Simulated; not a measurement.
# Simulated STM of Pd(310), part 2 of 2

What would an STM show on Pd(310) at several biases?

Plane-wave DFT, PBE, built-in PAW (the session's first sound run).

So far, work function, upper face (eV): step 2 (relaxing the slab) 4.86; step 3 (images and spectra) 4.87.

### Step 4. The same run with other settings

A run with a changed input: it repeats the earlier run that gave the images with kpoints.mp_grid.grid from [16, 10, 1] to [4, 3, 1]; its output block differs too.

The input, input.yaml:

```yaml
crystal:
  lattice:
    - [3.89, 0.0, 0.0]
    - [0.0, 6.15063005, 0.0]
    - [0.0, 0.0, 25.6108820686]
  atoms:
    - { symbol: Pd, position: [0.5, 0.9, 0.3318901699] }
    - { symbol: Pd, position: [0.0, 0.2, 0.3559058599] }
    - { symbol: Pd, position: [0.5, 0.5, 0.3799215499] }
    - { symbol: Pd, position: [0.0, 0.8, 0.4039372399] }
    - { symbol: Pd, position: [0.5, 0.1, 0.4279529299] }
    - { symbol: Pd, position: [0.0, 0.4010474219, 0.4537329418] }
    - { symbol: Pd, position: [0.5, 0.7007038269, 0.4782273544] }
    - { symbol: Pd, position: [0.0, 1.45521e-05, 0.5031301236] }
    - { symbol: Pd, position: [0.5, 0.2969380146, 0.5283608044] }
    - { symbol: Pd, position: [0.0, 0.5944530645, 0.5524986272] }
    - { symbol: Pd, position: [0.5, 0.8942321983, 0.5760999756] }
    - { symbol: Pd, position: [0.0, 0.2033201963, 0.60373235] }
    - { symbol: Pd, position: [0.5, 0.4994720782, 0.6288918892] }
    - { symbol: Pd, position: [0.0, 0.7921980656, 0.649770822] }
    - { symbol: Pd, position: [0.5, 0.0849855511, 0.6715667275] }
kpoints:
  mp_grid: { grid: [4, 3, 1] }
hamiltonian:
  xc: pbe
scf:
  occupations: { method: fermi_dirac, width: 0.05 }
  convergence: { dr2_threshold: 1.0e-09 }
  n_extra_bands: 30
efield:
  axis: 3
  dipole_correction: true
  ramp_position: 0.97
  ramp_width: 0.06
output:
  band_densities: [{ e_range: [-0.7, 0] }, { e_range: [0, 0.7] }]
  write_potential: true
  write_density: true
  volumetric_format: npy
```

Launch:

```sh
$ dft run input.yaml --threads 4 --pin off --max-ram 6144MiB --backend cpu --events-out ev --progress --plain --runs-dir out
```

Run time: 35 s. Hardware: 4 threads of Arm Neoverse V1, shared host; peak memory 2.2 GiB.

```
                                    quantity   this run  earlier run  difference
              work function, upper face (eV)      4.853        4.873      -0.019
              work function, lower face (eV)      4.806        4.822      -0.017
               dipole along the normal (e·Å)  -0.006301    -0.006612      3.1e-4
              decay constant at -0.7 V (Å⁻¹)      1.256        1.252      0.0039
corrugation at -0.7 V, setpoint from 3 Å (Å)     0.8234       0.8209      0.0025
              decay constant at +0.7 V (Å⁻¹)      1.127        1.121      0.0058
corrugation at +0.7 V, setpoint from 3 Å (Å)     0.7869       0.7805      0.0064
```

What moves beyond 0.01 in its unit (for the dipole 0.5 % and 5e-5 e·Å, for corrugations under 0.1 Å a tenth of their size): dipole along the normal (+0.000311 e·Å), work function, upper face (-0.0192 eV) and work function, lower face (-0.0169 eV).

The change shows in the results, which are not taken further.

### Step 5. The same run with other settings

This step: plane-wave DFT, PBE, built-in PAW; Tersoff-Hamann images, but for the change named below.

Another changed input: it repeats the earlier run that gave the images with hamiltonian.hubbard to sites: [species: Pd, l: d, u_eff: 8.0], double_counting: fll, kpoints.mp_grid.shift to [0.5, 0.5, 0.0] and accuracy to medium; its output block differs too.

Edit input.yaml of step 4 so:

```diff
@@ -22,5 +22,6 @@
 kpoints:
-  mp_grid: { grid: [4, 3, 1] }
+  mp_grid: { grid: [16, 10, 1], shift: [0.5, 0.5, 0.0] }
 hamiltonian:
   xc: pbe
+  hubbard: { sites: [{ species: Pd, l: d, u_eff: 8.0 }], double_counting: fll }
 scf:
@@ -39 +40,2 @@
   volumetric_format: npy
+accuracy: medium
```

The job ended after 5.8 min (4 threads; peak memory 5.7 GiB).

Numbers from this step:

```yaml
energy_at_zero_smearing: -104563.7655 eV
work_function_upper_face: 6.910 eV
work_function_lower_face: 6.941 eV
dipole_along_the_normal: 0.004092 e·Å
decay_constant_at_minus_0p7_v: 1.248 Å⁻¹
decay_constant_at_plus_0p7_v: 1.269 Å⁻¹
step_between_the_vacuum_levels: -0.03095 eV
```

Tip height over the top atom over a1 and a2. Constant current at the density 3.526e-05 e/Å^3, sample bias -0.7 V.

Values in Å, 12 rows by 16 columns, each cell a mean:
```
2.98 3.00 3.04 3.10 3.14 3.18 3.21 3.22 3.23 3.22 3.20 3.17 3.12 3.07 3.03 2.99
2.95 2.96 2.97 2.99 3.01 3.03 3.04 3.05 3.05 3.04 3.03 3.02 3.00 2.98 2.96 2.95
2.90 2.90 2.89 2.88 2.87 2.86 2.85 2.84 2.84 2.84 2.85 2.86 2.88 2.89 2.89 2.90
2.82 2.81 2.80 2.77 2.74 2.71 2.68 2.66 2.65 2.66 2.69 2.72 2.75 2.78 2.80 2.82
2.69 2.69 2.67 2.65 2.62 2.59 2.56 2.55 2.54 2.55 2.57 2.60 2.63 2.66 2.68 2.69
2.55 2.55 2.55 2.55 2.55 2.55 2.56 2.56 2.56 2.56 2.56 2.55 2.55 2.55 2.55 2.55
2.48 2.50 2.54 2.59 2.64 2.68 2.72 2.74 2.74 2.73 2.71 2.67 2.62 2.57 2.52 2.49
2.58 2.62 2.69 2.79 2.87 2.93 2.98 3.00 3.01 3.00 2.96 2.91 2.84 2.75 2.66 2.60
2.75 2.80 2.89 2.99 3.08 3.14 3.19 3.22 3.22 3.21 3.17 3.12 3.05 2.95 2.86 2.78
2.90 2.95 3.03 3.13 3.21 3.27 3.32 3.34 3.35 3.33 3.30 3.25 3.18 3.09 3.00 2.92
2.98 3.02 3.09 3.18 3.25 3.31 3.35 3.37 3.37 3.36 3.33 3.29 3.22 3.14 3.06 3.00
2.99 3.03 3.08 3.15 3.21 3.26 3.30 3.32 3.32 3.31 3.28 3.24 3.19 3.12 3.06 3.01
```
Columns: a1 from 0 to 0.963; rows upwards: a2 from 0 to 0.978.

Tip height over the top atom over a1 and a2. Constant current at the density 1.436e-05 e/Å^3, sample bias +0.7 V.

Ten even steps from '_' (2.60 Å) to '@' (3.25 Å):
```
%%%%%%%%%%%%@@@@@@@@@@@@@@@@@@@@@@@@@@@@@@@@%%%%%%%%%%
%%%%%%%%%%%%%%%%%%@@@@@@@@@@@@@@@@@@@@%%%%%%%%%%%%%%%%
############%%%%%%%%%%%%%%%%%%%%%%%%%%%%%%%%##########
######################################################
******************************************************
++++++++++++++++++++++++++++++++++++++++++++++++++++++
======================================================
------------------------------------------------------
::::::::::::::::::::::::::::::::::::::::::::::::::::::
......................................................
______________________________________________________
______________________________________________________
______________............................____________
____............::::::::::::::::::::::::............__
::::::::::::--------------------------------::::::::::
----------==========++++++++++++++++==========--------
======++++++++++************************++++++++++====
++++**********############################**********++
****############%%%%%%%%%%%%%%%%%%%%%%%%############**
########%%%%%%%%%%@@@@@@@@@@@@@@@@@@@@%%%%%%%%%%######
%%%%%%%%%%%%%%@@@@@@@@@@@@@@@@@@@@@@@@@@@@%%%%%%%%%%%%
%%%%%%%%%%@@@@@@@@@@@@@@@@@@@@@@@@@@@@@@@@@@@@%%%%%%%%
%%%%%%%%%%@@@@@@@@@@@@@@@@@@@@@@@@@@@@@@@@@@@@%%%%%%%%
```
Columns: a1 from 0 to 0.963; rows upwards: a2 from 0 to 0.978.

```
                                    quantity  this run  earlier run  difference
              work function, upper face (eV)     6.910        4.873         2.0
              work function, lower face (eV)     6.941        4.822         2.1
               dipole along the normal (e·Å)  0.004092    -0.006612       0.011
              decay constant at -0.7 V (Å⁻¹)     1.248        1.252     -0.0034
corrugation at -0.7 V, setpoint from 3 Å (Å)    0.9132       0.8209       0.092
              decay constant at +0.7 V (Å⁻¹)     1.269        1.121        0.15
corrugation at +0.7 V, setpoint from 3 Å (Å)    0.6404       0.7805       -0.14
```

What moves beyond 0.01 in its unit (for the dipole 0.5 % and 5e-5 e·Å, for corrugations under 0.1 Å a tenth of their size): dipole along the normal (+0.0107 e·Å), work function, lower face (+2.12 eV), work function, upper face (+2.04 eV), decay constant at +0.7 V (+0.148 Å⁻¹) and corrugation at +0.7 V, setpoint from 3 Å (-0.14 Å), among others.

### Step 6. What came out

```
work function                                                         : 4.87 eV
filled states, sample bias -0.2 V, setpoint the mean density at 3 Å   : corrugation 0.94 Å, highest over Pd
filled states, sample bias -0.2 V, setpoint the mean density at 4.5 Å : corrugation 0.59 Å, highest over Pd
filled states, sample bias -0.7 V, setpoint the mean density at 3 Å   : corrugation 0.82 Å, highest over Pd
filled states, sample bias -0.7 V, setpoint the mean density at 4.5 Å : corrugation 0.48 Å, highest over Pd
filled states, sample bias -1.5 V, setpoint the mean density at 3 Å   : corrugation 0.75 Å, highest over Pd
filled states, sample bias -1.5 V, setpoint the mean density at 4.5 Å : corrugation 0.44 Å, highest over Pd
empty states, sample bias +0.2 V, setpoint the mean density at 3 Å    : corrugation 1.0 Å, highest over Pd
empty states, sample bias +0.2 V, setpoint the mean density at 4.5 Å  : corrugation 0.71 Å, highest over Pd
empty states, sample bias +0.7 V, setpoint the mean density at 3 Å    : corrugation 0.78 Å, highest over Pd
empty states, sample bias +0.7 V, setpoint the mean density at 4.5 Å  : corrugation 0.45 Å, highest over Pd
empty states, sample bias +1.5 V, setpoint the mean density at 3 Å    : corrugation 0.75 Å, highest over Pd
empty states, sample bias +1.5 V, setpoint the mean density at 4.5 Å  : corrugation 0.47 Å, highest over Pd
```

What this shows: The bright spots lie over Pd in the filled states and over Pd in the empty states, with corrugations from 0.44 to 1.0 Å. Between 3 and 5 Å the density falls as exp(−2κz) with κ from 1.07 to 1.28 Å⁻¹, so the current drops by a factor of 8.4 to 13 per ångström. On this stepped face the corrugation is mostly the profile of the step. The Tersoff-Hamann model takes an s-wave tip and leaves out forces between tip and sample. The in-plane cell was held at the value typed in, not relaxed. Spin-orbit coupling is left out, which matters for the bands of elements this heavy.

[Logs are printed without paths, hosts, clocks, repeated set-up lines and the standing remarks that a program may print on its own settings, such as how far it seeks lower states.]

[Hosts, paths, dates, database ids (printed as entryN), source tags and the programs' standing remarks are cut or masked in the printed files.]
